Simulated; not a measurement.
## 1 ML Ni on Rh(001), 2 substrate layers: which magnetic order is lowest

Does 1 ML Ni on Rh(001), 2 substrate layers prefer parallel or opposed moments?

Method: PBEsol; plane-wave spin-polarised DFT, collinear, PAW, self-consistent single point; PAW set soft_1.

Report form: the programs' logs are mostly left out.

## Step 1: Starting point

The cell holds 3 atoms: 2 Rh and 1 Ni. Cell: a = 2.684 Å, b = 2.684 Å, c = 17.649 Å, α = 90.0°, β = 90.0°, γ = 90.0°. pseudomorphic film on the measured substrate lattice, hard-sphere layer spacings, unrelaxed, 14 A of vacuum. Vacuum lies along c.

## Step 2: Start 1: ferro +

The first start has every moment pointing the same way.

input.yaml

```yaml
crystal:
  lattice:
    - [2.683965, 0.0, 0.0]
    - [0.0, 2.683965, 0.0]
    - [0.0, 0.0, 17.648507]
  atoms:
    - { symbol: Rh, position: [0.0, 0.0, 0.396634] }
    - { symbol: Rh, position: [0.5, 0.5, 0.50417] }
    - { symbol: Ni, position: [0.0, 0.0, 0.603366], spin: 1.0 }
magnetization:
  spin_polarized: true
kpoints:
  mp_grid: { grid: [12, 12, 1] }
hamiltonian:
  xc: pbesol
  pseudopotentials: { kind: paw, paw: { folder: soft_1 }, xc_functional: pbe }
scf:
  occupations: { method: fermi_dirac, width: 0.15 }
  lower_state_search: "off"
checkpoint:
  write: ground.run
  compress: false
  write_wavefunctions: false
  write_every: 100000
```

The run is started by

```console
$ dft run input.yaml --threads 4 --pin off --max-ram 8192MiB --backend cpu --events-out ev --progress --plain --runs-dir out
```

Run time: 4.9 s. Hardware: 4 threads of AMD EPYC 9R14 (Zen 4), shared host; peak memory 0.52 GiB.

Site moment by atom:

```csv
atom,site moment (μB)
Rh1,0.013
Rh2,0.224
Ni3,0.566
```

The run ends ferromagnetic, with moments up to 0.566 μB.

## Step 3: Order 2, typed as antiferro q=(1/2,1/2,0) +−

Wavevectors q are in fractions of the reciprocal vectors of the first cell as typed.

Opposed moments come next; the k mesh has the same density, so that energies compare.

The cell is doubled to 6 atoms to hold this order.

input.yaml, the sections that differ from step 2:

```yaml
crystal:
  lattice:
    - [5.36793, 0.0, 0.0]
    - [2.683965, 2.683965, 0.0]
    - [0.0, 0.0, 17.648507]
  atoms:
    - { symbol: Rh, position: [0.0, 0.0, 0.396634] }
    - { symbol: Rh, position: [0.5, 0.0, 0.396634] }
    - { symbol: Rh, position: [0.0, 0.5, 0.50417] }
    - { symbol: Rh, position: [0.5, 0.5, 0.50417] }
    - { symbol: Ni, position: [0.0, 0.0, 0.603366], spin: 1.0 }
    - { symbol: Ni, position: [0.5, 0.0, 0.603366], spin: -1.0 }
kpoints:
  mp_grid: { grid: [6, 12, 1] }
# magnetization, hamiltonian, scf, checkpoint: as in step 2
```

Run time: 7.3 s. Hardware: 4 threads; peak memory 0.88 GiB.

The site moment vanishes on all atoms.

The run ends non-magnetic by the rule used here (no moment over 0.15 μB; the largest is 0.000), 1.70 meV an atom above the first run in free energy.

## Step 4: Order 3, typed as antiferro q=(0,1/2,0) +−

The density is converged from the given moments; the state reached depends on that start.

This order needs a doubled cell of 6 atoms.

This run holds the same structure in another cell (a 5.368 → 2.684 Å, b 3.796 → 5.368 Å, γ 45.0 → 90.0°).

input.yaml, the sections that differ from step 3:

```yaml
crystal:
  lattice:
    - [2.683965, 0.0, 0.0]
    - [0.0, 5.36793, 0.0]
    - [0.0, 0.0, 17.648507]
  atoms:
    - { symbol: Rh, position: [0.0, 0.0, 0.396634] }
    - { symbol: Rh, position: [0.0, 0.5, 0.396634] }
    - { symbol: Rh, position: [0.5, 0.25, 0.50417] }
    - { symbol: Rh, position: [0.5, 0.75, 0.50417] }
    - { symbol: Ni, position: [0.0, 0.0, 0.603366], spin: 1.0 }
    - { symbol: Ni, position: [0.0, 0.5, 0.603366], spin: -1.0 }
kpoints:
  mp_grid: { grid: [12, 6, 1] }
# magnetization, hamiltonian, scf, checkpoint: as in step 3
```

Wall time 22 s (4 threads); peak memory 0.98 GiB; 84 s of CPU time.

The site moment vanishes on all atoms.

The run ends non-magnetic by the rule used here (no moment over 0.15 μB; the largest is 0.000), 1.71 meV an atom above the first run in free energy.

## Step 5: The states side by side

Lowest of the starts tried; no proof of the ground state; «order kept» is no where a typed moment turned over or fell under 0.15 μB. Ranking, by row:

```csv
typed order,final state,order kept,energy over the lowest (meV an atom),energy (meV a magnetic atom),largest moment (μB),net moment (μB a cell),atoms
ferro +,ferromagnetic,yes,0,0,0.566,0.805,3
"antiferro q=(1/2,1/2,0) +-",non-magnetic,no,1.705,5.115,0,0,6
"antiferro q=(0,1/2,0) +-",non-magnetic,no,1.709,5.126,0,0,6
```

## Step 6: Results

| Quantity | Value |
| --- | --- |
| lowest state found | ferromagnetic (typed ferro +) |
| largest site moment in that state | 0.566 μB |
| net moment a cell in that state | 0.81 μB |
| next state | non-magnetic, 5.11 meV a magnetic atom higher |

What this shows: Of the runs that finished, the ferromagnetic state from the start «ferro +» lies lowest, with moments up to 0.566 μB, 5.1 meV a magnetic atom below the next, a non-magnetic state. That difference is the free energy gained by forming the moments at this smearing; at zero width it is larger. 2 of 3 starts lost or turned typed moments, so their energies belong to the state reached, not the one typed. These are free energies at a smearing of 0.15 eV; extrapolated to zero width the step to the next state is 16.7 meV a magnetic atom.

To bear in mind: Only free energies at a smearing of 0.15 eV are compared; with states at the Fermi level the differences shift at zero width. Only 2 distinct collinear end states were compared; further patterns, canted and longer-period orders are not in the ranking. The program's own search for lower states was off in the run that this rests on.

[Logs and program files are shortened in this print: banners, set-up blocks, solver, clock and traceback lines can be left out without a mark of their own.]

[Logs are printed without paths, hosts, clocks, repeated set-up lines and the standing remarks that a program may print on its own settings, such as how far it seeks lower states.]

[Hosts, paths, dates, database ids (printed as entryN), source tags and the programs' standing remarks are cut or masked in the printed files.]

[Where a cell is said to come from a database of computed structures, the database is the Materials Project.]
